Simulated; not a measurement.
**One crystal, many levels of theory: Sb2Se3 (quintuple layer)**

Aim: the gap of Sb2Se3 (quintuple layer) at several levels of theory on one structure, with the time that each takes.

Method: density functionals, hybrids and G0W0, plane waves, PAW.

## 1. The starting structure

The cell holds 5 atoms: 3 Se and 2 Sb. Cell: a = 4.063 Å, b = 4.063 Å, c = 37.000 Å, α = 90.0°, β = 90.0°, γ = 120.0°. Vacuum lies along c.

The structure was relaxed with PBE. The runs that relaxed it are not among those shown. Spin-orbit coupling is left out unless a step names it. The Coulomb interaction is cut off across the vacuum.

The logs state that the PAW files were generated under PBE.

## 2. PBE on the 6×6×1 mesh

Levels along a band path and on the mesh show where this functional puts the band edges.

This step: DFT, PBE, plane waves, PAW; PAW set soft_1.

input.yaml

```yaml
crystal:
  lattice:
    - [4.0634055082, 0.0, 0.0]
    - [-2.0317027541, 3.519012396, 0.0]
    - [0.0, 0.0, 37.0]
  atoms:
    - { symbol: Se, position: [0.0, 0.0, 0.5] }
    - { symbol: Sb, position: [0.3333333333, 0.6666666667, 0.5511895415] }
    - { symbol: Sb, position: [0.6666666667, 0.3333333333, 0.4488104585] }
    - { symbol: Se, position: [0.6666666667, 0.3333333333, 0.5932210228] }
    - { symbol: Se, position: [0.3333333333, 0.6666666667, 0.4067789772] }
  periodic: [true, true, false]
kpoints:
  mp_grid: { grid: [6, 6, 1] }
  band_path:
    path:
      - [0, 0, 0]
      - [0.5, 0, 0]
      - [0.3333333333333, 0.3333333333333, 0]
      - [0, 0, 0]
    npoints: 10
hamiltonian:
  xc: pbe
  pseudopotentials: { kind: paw, paw: { folder: soft_1 } }
scf:
  occupations: { method: fermi_dirac, width: 0.02 }
  n_extra_bands: 5
output:
  eigenvalues: true
  forces: true
  stress: true
  write_density: true
  write_potential: true
  elf: true
  volumetric_format: npy
```

Started as:

```sh
dft run input.yaml --threads 4 --pin off --max-ram 17510MiB --backend cpu --events-out ev --progress --plain --runs-dir out
```

Numbers of over 12 decimals in the logs are rounded to 6 here.

The program printed:

```text
scf.n_extra_bands = 5 over 39 filled bands (N_el = 78.0): the run solves 44 bands
Engine: dft, aarch64-unknown-linux-gnu
Pseudopotentials: kind: paw
Pseudopotential: Se, paw, valence charge 16, recommended cutoff 420 eV (normal), soft_1/Se.paw
Pseudopotential: Sb, paw, valence charge 15, recommended cutoff 420 eV (normal), soft_1/Sb.paw
Functional definition: PBE
  parameter kappa = 0.804
  parameter beta = 0.066725
  exchange = pbe_x(kappa = kappa, mu = beta*pi^2/3)
  correlation = pbe_c(beta = beta)
Crystal: 5 atoms, lattice volume = 529.069 Å³
Basis set: ecut = 420 eV, 10299 PW (Γ), exchange–correlation on 60×60×500 points (8 copies of the dense FFT grid, shifted against one another)
Bands: 44, of which v1, the nominal top of the filled ones, is band 39 counted from 1 (38 counted from 0)
Symmetry: 12 space group operations
Space group: P-3m1 (ITA 164), of the structure as read, at distance tolerance 8.1e-5 Å
k-points: 7 of 36
Non-local potential: Se, projectors of the file, l = 0: 2, l = 1: 2, l = 2: 3, l = 3: 1
Non-local potential: Sb, projectors of the file, l = 0: 2, l = 1: 2, l = 2: 2, l = 3: 1
PAW form: soft (Blöchl's): semilocal exchange-correlation on the pseudo side does not see the compensation charge
PAW one-centre angular grid: Se, 590 points (default); XC on 64 Gauss nodes
PAW one-centre angular grid: Sb, 590 points (default); XC on 64 Gauss nodes
Initial density: superposition of atomic densities (neutral atoms: chi_scale 0, normalization atom)
Initial wavefunctions: pseudopotential atomic-orbital guess
Functional: x = pbe(κ = 0.804, μ = 0.219515), c = pbe(β = 0.066725)
SCF iter   1: F=—  HF=-29378.300282 eV  |F-HF|=—  |Δ(HF+E_count)|=         —  Δρ=1.44e-2  dr2=2.54e0  ethr=3.10e-3  ⟨swp⟩=16.7  Hψ=1609  notcnv=0
preconditioner: auto → Resta (q_TF=auto, 1.983 Å⁻¹)  ε∞=2.1  [insulator: Δε(μ)=1.047 eV  Ē_g=8.279 eV  σ=0.020 eV  W_gap=1.00  n_scr=88 (ndim 8)  ℏωp=8.5 eV  f_vac=0.719  D(μ)=0.00/eV (n_scr^D=0)  ε∞_Penn≈2.1  vacuum switching on, ρ_ref=5.0e-3 e/Å³]
SCF iter   2: F=—  HF=-29377.838556 eV  |F-HF|=—  |Δ(HF+E_count)|=   4.62e-1  Δρ=6.70e-3  dr2=1.25e0  ethr=3.10e-3  ⟨swp⟩=4.1  Hψ=559  notcnv=0  defer=6
SCF iter   3: F=—  HF=-29377.784443 eV  |F-HF|=—  |Δ(HF+E_count)|=   5.41e-2  Δρ=5.19e-3  dr2=7.11e-1  ethr=1.60e-3  ⟨swp⟩=3.6  Hψ=476  notcnv=0  defer=6
SCF iter   4: F=—  HF=-29377.719650 eV  |F-HF|=—  |Δ(HF+E_count)|=   6.48e-2  Δρ=2.64e-3  dr2=9.10e-2  ethr=9.12e-4  ⟨swp⟩=2.7  Hψ=457  notcnv=0  defer=6
SCF iter   5: F=—  HF=-29377.711819 eV  |F-HF|=—  |Δ(HF+E_count)|=   7.83e-3  Δρ=8.13e-4  dr2=8.77e-3  ethr=1.17e-4  ⟨swp⟩=3.0  Hψ=442  notcnv=0  defer=6
SCF iter   6: F=—  HF=-29377.711286 eV  |F-HF|=—  |Δ(HF+E_count)|=   5.33e-4  Δρ=1.58e-4  dr2=2.83e-4  ethr=1.12e-5  ⟨swp⟩=2.1  Hψ=398  notcnv=0  defer=6
SCF iter   7: F=—  HF=-29377.711305 eV  |F-HF|=—  |Δ(HF+E_count)|=   1.95e-5  Δρ=3.64e-5  dr2=7.86e-6  ethr=3.63e-7  ⟨swp⟩=3.1  Hψ=510  notcnv=0  defer=6
SCF iter   8: F=—  HF=-29377.711283 eV  |F-HF|=—  |Δ(HF+E_count)|=   2.20e-5  Δρ=6.31e-6  dr2=2.91e-7  ethr=1.01e-8  ⟨swp⟩=3.0  Hψ=597  notcnv=0  defer=6
SCF iter   9: F=-29377.711283 eV  HF=-29377.711283 eV  |F-HF|=6.44e-9  |Δ(HF+E_count)|=   2.32e-7  Δρ=2.14e-6  dr2=2.83e-8  ethr=1.28e-10  ⟨swp⟩=22.9  Hψ=3041  notcnv=0
SCF 1 converged in 9 iterations: F = -29377.711283 eV  dr2 = 2.83e-8
  Residual-converged pass: ⟨swp⟩=1.1  Hψ=337  notcnv=0  max |occ|·‖R‖ = 7.0e-9 eV (tolerance 1.0e-8 eV)  dr2=2.83e-8  dr2_onsite=9.84e-9  max |Δocc| = 1.7e-16
[...]
NSCF: frozen V_eff on 31 k-points
SCF converged after 9 iterations
Free energy (F): -29377.711283 eV
Harris-Foulkes:  -29377.711283 eV  (|F-HF|=6.44e-9)
Internal energy: -29377.711283 eV  (E = F + TS)
E sigma→0 (E₀):  -29377.711283 eV
Fermi energy:    -5.272034 eV
--- Per-component energies (eV) ---
  E_band       = -2581.709119
  E_kinetic    = 651.413207
  E_local      = -254509.798415  (includes V_loc(G=0)·N_el)
  E_nonlocal   = -286.961837
  E_hartree    = 126641.380135
  E_xc         = -453.381394
  E_vxc        = -452.501142  (∫ρ·V_xc dr)
  E_paw        = -15470.325697  (= ΣΔE_a)
  E_vpaw       = -1266.610317  (= ΣTr[D̂ρ^β])
  E_aug_tail   = -0.000847  (compensation charges beyond the density's cutoff)
  E_ewald      = 114049.963565
  E_smearing   = -0.000000  (= −TS)
  E_closure    = 0.000000  (closes the sum)
  Σ components = -29377.711283   (vs F -29377.711283, Δ=0.00e0)
--- Forces (eV/Å), atoms counted from 1 ---
  atom   1  Se     0.00000000     0.00000000     0.00000000
  atom   2  Sb     0.00000000    -0.00000000    -0.00029967
  atom   3  Sb     0.00000000     0.00000000     0.00029967
  atom   4  Se     0.00000000     0.00000000    -0.00019695
  atom   5  Se     0.00000000    -0.00000000     0.00019695
  max |Σ_I F_I| component: 2.31e-18 eV/Å
--- 2D stress c σ (N/m, compression-positive) ---
       -0.019737       0.000000       0.000000
       -0.000000      -0.019737      -0.000000
        0.000000       0.000000       0.000000
  P = ½ c Tr σ = -0.0197 N/m
--- Band table (eV; the first three rows and the last of 7) ---
  k-point 0: bands = [... 35 lower, -6.6108, -6.6108, -6.4926, -5.8558, -4.9514, -3.9276, -3.9276, -3.1053, ... 1 higher]
  k-point 1: bands = [... 35 lower, -7.2573, -6.5202, -5.9901, -5.6288, -4.2432, -3.5611, -3.4731, -3.0287, ... 1 higher]
  k-point 2: bands = [... 35 lower, -7.3268, -7.0566, -6.6704, -5.7282, -4.2235, -3.2468, -2.9513, -2.3664, ... 1 higher]
  k-point 6: bands = [... 35 lower, -8.2563, -7.3234, -6.0367, -6.0367, -3.6336, -2.7914, -2.7914, -1.5313, ... 1 higher]
```

Wall time 6 s (4 threads of Arm Neoverse V2, shared host); peak memory 1 GiB.

This step gave:

* filled bands: 39
* gap: 0.5547 eV
* valence top at: k = (0.250, 0.000, 0.000)
* conduction bottom at: Γ
* least direct gap: 0.9044 eV
* cell height: 37.00 Å
* thickness between outer atoms: 6.898 Å
* ionisation potential (top face): 5.506 eV
* electron affinity (top face): 4.951 eV

Over mesh and path the gap is 0.555 eV, from k = (0.250, 0.000, 0.000) to k = Γ. The least direct gap found is 0.904 eV, at k = Γ.

## 3. PBE+SOC on the 6×6×1 mesh

This run has two-component orbitals with spin-orbit coupling.

This step: DFT, PBE with spin-orbit coupling, plane waves, PAW; PAW set soft_1.

input.yaml, as its differences from that of step 2:

```diff
@@ -23,6 +23,9 @@
   xc: pbe
-  pseudopotentials: { kind: paw, paw: { folder: soft_1 } }
+  pseudopotentials: { kind: paw_fr, paw: { folder: soft_1 } }
 scf:
   occupations: { method: fermi_dirac, width: 0.02 }
-  n_extra_bands: 5
+  n_extra_bands: 10
+magnetization:
+  noncollinear: true
+  spin_orbit: true
 output:
@@ -31,5 +34 @@
   stress: true
-  write_density: true
-  write_potential: true
-  elf: true
-  volumetric_format: npy
```

The program printed:

```text
[...]
non-collinear run that drives no moment, with spin-orbit: no starting moment large enough to seed its density (crystal.atoms[].spin), no starting occupations that ask for one, no magnetisation constraint and no magnetic field, so the semilocal B_xc is pinned to zero
Crystal: 5 atoms, lattice volume = 529.069 Å³
Basis set: ecut = 420 eV, 10299 PW (Γ), exchange–correlation on 60×60×500 points (8 copies of the dense FFT grid, shifted against one another)
Bands: 88, of which v1, the nominal top of the filled ones, is band 78 counted from 1 (77 counted from 0)
Symmetry: 12 space group operations + 12 with time reversal
[...]
k-points: 7 of 36
Projection manifold: j_resolved (fully-relativistic pseudo-atomic orbitals)
[...]
atom   1  Se     0.00000000     0.00000000     0.00000000
  atom   2  Sb    -0.00000000    -0.00000000    -0.00556309
  atom   3  Sb     0.00000000     0.00000000     0.00556309
  atom   4  Se     0.00000000     0.00000000     0.01170741
  atom   5  Se     0.00000000    -0.00000000    -0.01170741
  max |Σ_I F_I| component: 3.47e-18 eV/Å
--- 2D stress c σ (N/m, compression-positive) ---
        0.030377       0.000000       0.000000
        0.000000       0.030377       0.000000
        0.000000       0.000000       0.000000
  P = ½ c Tr σ = 0.0304 N/m
--- Band table (eV; the first three rows and the last of 7) ---
  k-point 0: bands = [... 74 lower, -6.4332, -6.4332, -5.8282, -5.8282, -5.0258, -5.0258, -4.0763, -4.0763, ... 6 higher]
  k-point 1: bands = [... 74 lower, -5.9831, -5.9831, -5.6021, -5.6021, -4.3089, -4.3089, -3.5448, -3.5448, ... 6 higher]
  k-point 2: bands = [... 74 lower, -6.6429, -6.6429, -5.7060, -5.7060, -4.2543, -4.2543, -3.2487, -3.2487, ... 6 higher]
  k-point 6: bands = [... 74 lower, -6.0311, -6.0311, -6.0250, -6.0250, -3.6530, -3.6530, -2.9133, -2.9133, ... 6 higher]
[key lines of the parts left out:]
SCF converged after 9 iterations
Magnetization: |M| = 0.0000 μB,  M = (+0.0000, +0.0000, +0.0000) μB
Free energy (F): -29382.993174 eV
Fermi energy:    -5.295943 eV
```

It took 93 s on 4 threads; peak memory 3.1 GiB; 6.1 min of CPU time.

Numbers from this step:

```yaml
filled_bands: 78
gap: 0.4611 eV
valence_top_at: k = (0.250, 0.000, 0.000)
conduction_bottom_at: Γ
least_direct_gap: 0.8024 eV
cell_height: 37.00 Å
thickness_between_outer_atoms: 6.898 Å
ionisation_potential_top_face: 5.487 eV
electron_affinity_top_face: 5.026 eV
```

Over mesh and path the gap is 0.461 eV, from k = (0.250, 0.000, 0.000) to k = Γ. The least direct gap found is 0.802 eV, at k = Γ. PBE+SOC against PBE: 0.461 − 0.555 = −0.094 eV, with the same mesh, set of files (read in its fully relativistic form for the spin-orbit run) and cutoff, and both edges at the same k points.

## 4. r2SCAN on the 6×6×1 mesh

r2SCAN is a meta-GGA: it depends on the kinetic-energy density as well as on the density and its gradient.

This step: DFT, r2SCAN, plane waves, PAW; PAW set soft_1.

input.yaml, the sections that differ from step 3:

```yaml
kpoints:
  mp_grid: { grid: [6, 6, 1] }
  band_path:
    path:
      - [0.0, 0.0, 0.0]
      - [0.5, 0.0, 0.0]
      - [0.3333333333, 0.3333333333, 0.0]
      - [0.25, 0.0, 0.0]
    npoints: 1
hamiltonian:
  xc: r2scan
  pseudopotentials: { kind: paw, paw: { folder: soft_1 } }
scf:
  occupations: { method: fixed }
  n_extra_bands: 5
# crystal, output: as in step 3
# magnetization: removed
```

The program printed:

```text
[...]
Crystal: 5 atoms, lattice volume = 529.069 Å³
Basis set: ecut = 500 eV, 13521 PW (Γ), exchange–correlation on 120×120×1080 points (64 copies of the dense FFT grid, shifted against one another)
Bands: 44, of which v1, the nominal top of the filled ones, is band 39 counted from 1 (38 counted from 0)
Symmetry: 12 space group operations
[...]
k-points: 7 of 36
[...]
k-point 0: bands = [... 35 lower, -6.9579, -6.9579, -6.7139, -5.9485, -4.9031, -4.0394, -4.0394, -3.0781, ... 1 higher]
  k-point 1: bands = [... 35 lower, -7.6107, -6.8693, -6.1902, -5.8226, -4.2372, -3.6628, -3.4952, -2.9932, ... 1 higher]
  k-point 2: bands = [... 35 lower, -7.6059, -7.3985, -7.0197, -5.8834, -4.2163, -3.3295, -2.9563, -2.3136, ... 1 higher]
  k-point 6: bands = [... 35 lower, -8.6182, -7.6818, -6.2731, -6.2731, -3.6353, -2.7906, -2.7906, -1.4836, ... 1 higher]
[key lines of the parts left out:]
SCF converged after 9 iterations
Free energy (F): -29434.046351 eV
Fermi energy:    -5.822632 eV
P = ½ c Tr σ = -1.1852 N/m
```

It took 9.4 s on 4 threads; peak memory 1.9 GiB.

Numbers from this step:

```
gap                             : 0.7771 eV
valence top at                  : k = (0.250, 0.000, 0.000)
conduction bottom at            : Γ
least direct gap                : 1.045 eV
ionisation potential (top face) : 5.680 eV
electron affinity (top face)    : 4.903 eV
```

Over mesh and listed points the gap is 0.777 eV, from k = (0.250, 0.000, 0.000) to k = Γ. The least direct gap found is 1.045 eV, at k = Γ. On the 6×6×1 mesh alone the same run gives 0.920 eV, so that mesh misses an edge of r2SCAN: 0.920 − 0.777 = +0.143 eV. r2SCAN against PBE: 0.777 − 0.555 = +0.222 eV. The runs also differ in plane-wave cutoff (420 eV and 500 eV), so how much of this comes from the functional alone is not known.

## 5. HSE06 on the 3×3×1 mesh

HSE06 mixes in a quarter of exact exchange at short range.

This step: DFT, HSE06, plane waves, PAW; PAW set soft_1.

input.yaml, as its differences from that of step 4:

```diff
@@ -13,3 +13,3 @@
 kpoints:
-  mp_grid: { grid: [6, 6, 1] }
+  mp_grid: { grid: [3, 3, 1] }
   band_path:
@@ -22,3 +22,3 @@
 hamiltonian:
-  xc: r2scan
+  xc: hse06
   pseudopotentials: { kind: paw, paw: { folder: soft_1 } }
@@ -27,5 +27,8 @@
   n_extra_bands: 5
+  convergence: { dr2_threshold: 1.0e-10 }
 output:
   eigenvalues: true
-  forces: true
-  stress: true
+  write_density: true
+  write_potential: true
+  elf: true
+  volumetric_format: npy
```

The program printed:

```text
[...]
davidson cushion auto → on  (no smearing: the cushion is to keep the highest requested band from converging to the state above it; pin scf.eigensolver.cushion to override)
Crystal: 5 atoms, lattice volume = 529.069 Å³
Basis set: ecut = 420 eV, 10299 PW (Γ)
Bands: 44, of which v1, the nominal top of the filled ones, is band 39 counted from 1 (38 counted from 0)
Symmetry: 12 space group operations
[...]
k-points: 3 of 9
[...]
Internal energy: -29390.257717 eV  (E = F + TS)
E sigma→0 (E₀):  -29390.257717 eV
Fermi energy:    -6.113082 eV
[...]
--- Band table (eV) ---
  k-point 0: bands = [... 35 lower, -7.2697, -7.2697, -6.9772, -6.1304, -4.8829, -3.8866, -3.8866, -2.9863, ... 1 higher]
  k-point 1: bands = [... 35 lower, -7.9286, -7.7112, -7.3276, -6.1131, -4.1400, -3.1498, -2.7936, -2.1504, ... 1 higher]
  k-point 2: bands = [... 35 lower, -9.0104, -7.9951, -6.5268, -6.5268, -3.5204, -2.6100, -2.6100, -1.2455, ... 1 higher]
  the weakly bound empty levels are not read free of the cell's end (exact_exchange)
[key lines of the parts left out:]
Free energy (F): -29390.257717 eV
```

Elapsed: 70 s, on 4 threads; peak memory 3.9 GiB; 4.3 min of CPU time.

Numbers from this step:

| Quantity | Value |
| --- | --- |
| gap | 1.003 eV |
| valence top at | k = (0.250, 0.000, 0.000) |
| conduction bottom at | Γ |
| least direct gap | 1.248 eV |
| ionisation potential (top face) | 5.885 eV |
| electron affinity (top face) | 4.883 eV |
| exact-exchange fraction | 0.25 |

Over mesh and listed points the gap is 1.003 eV, from k = (0.250, 0.000, 0.000) to k = Γ. The least direct gap found is 1.248 eV, at k = Γ. On the 3×3×1 mesh alone the same run gives 1.230 eV, so that mesh misses an edge of HSE06: 1.230 − 1.003 = +0.227 eV. HSE06 against PBE: 1.003 − 0.555 = +0.448 eV. The runs also differ in mesh (6×6×1 and 3×3×1), so how much of this comes from the functional alone is not known. The program's warnings for this run: xc potential rough in thin density.

## 6. PBE0 on the 3×3×1 mesh

PBE0 mixes in a quarter of exact exchange at all distances.

This step: DFT, PBE0, plane waves, PAW; PAW set soft_1.

input.yaml, as its differences from that of step 5:

```diff
@@ -22,3 +22,3 @@
 hamiltonian:
-  xc: hse06
+  xc: pbe0
   pseudopotentials: { kind: paw, paw: { folder: soft_1 } }
@@ -27,8 +27,3 @@
   n_extra_bands: 5
-  convergence: { dr2_threshold: 1.0e-10 }
 output:
   eigenvalues: true
-  write_density: true
-  write_potential: true
-  elf: true
-  volumetric_format: npy
```

The program printed:

```text
[...]
Crystal: 5 atoms, lattice volume = 529.069 Å³
Basis set: ecut = 420 eV, 10299 PW (Γ)
Bands: 44, of which v1, the nominal top of the filled ones, is band 39 counted from 1 (38 counted from 0)
Symmetry: 12 space group operations
[...]
k-points: 3 of 9
[...]
SCF iter   8: F=-29377.702854 eV  HF=-29377.702881 eV  |F-HF|=2.61e-5  |Δ(HF+E_count)|=   4.33e-7  Δρ=3.63e-5  dr2=1.57e-5  ethr=1.10e-7  ⟨swp⟩=3.3  Hψ=394  notcnv=0
[...]
Internal energy: -29388.415198 eV  (E = F + TS)
E sigma→0 (E₀):  -29388.415198 eV
Fermi energy:    -6.436232 eV
[...]
--- Band table (eV) ---
  k-point 0: bands = [... 35 lower, -7.6190, -7.6190, -7.3282, -6.4372, -4.5843, -3.5655, -3.5655, -2.6466, ... 1 higher]
  k-point 1: bands = [... 35 lower, -8.2993, -8.0594, -7.6757, -6.4362, -3.8274, -2.8212, -2.4660, -1.7969, ... 1 higher]
  k-point 2: bands = [... 35 lower, -9.3986, -8.3391, -6.8550, -6.8550, -3.1932, -2.2832, -2.2832, -0.8763, ... 1 higher]
  the weakly bound empty levels are not read free of the cell's end (exact_exchange)
[key lines of the parts left out:]
Free energy (F): -29388.415198 eV
```

Run time: 65 s. Hardware: 4 threads; peak memory 4 GiB; 4.1 min of CPU time.

Numbers from this step:

| Quantity | Value |
| --- | --- |
| gap | 1.565 eV |
| valence top at | k = (0.250, 0.000, 0.000) |
| conduction bottom at | Γ |
| least direct gap | 1.853 eV |
| ionisation potential (top face) | 6.149 eV |
| electron affinity (top face) | 4.584 eV |
| exact-exchange fraction | 0.25 |

Over mesh and listed points the gap is 1.565 eV, from k = (0.250, 0.000, 0.000) to k = Γ. The least direct gap found is 1.853 eV, at k = Γ. On the 3×3×1 mesh alone the same run gives 1.852 eV, so that mesh misses an edge of PBE0: 1.852 − 1.565 = +0.287 eV. PBE0 against HSE06: 1.565 − 1.003 = +0.562 eV, with the same mesh, files and cutoff, and both edges at the same k points.

[end of part 1 of 2]

[Paths, hosts, dates, memory and timing lines, banners, echoed tables and standing remarks are left out of the program output.]

[Logs are printed without paths, hosts, clocks, repeated set-up lines and the standing remarks that a program may print on its own settings, such as how far it seeks lower states.]

[Runs of the session that timed out or met a known fault of the program may be left out.]

[Cells called generated may have been cut or substituted from an entry of the Crystallography Open Database or the Materials Project.]

[Hosts, paths, dates, database ids (printed as entryN), source tags and the programs' standing remarks are cut or masked in the printed files.]
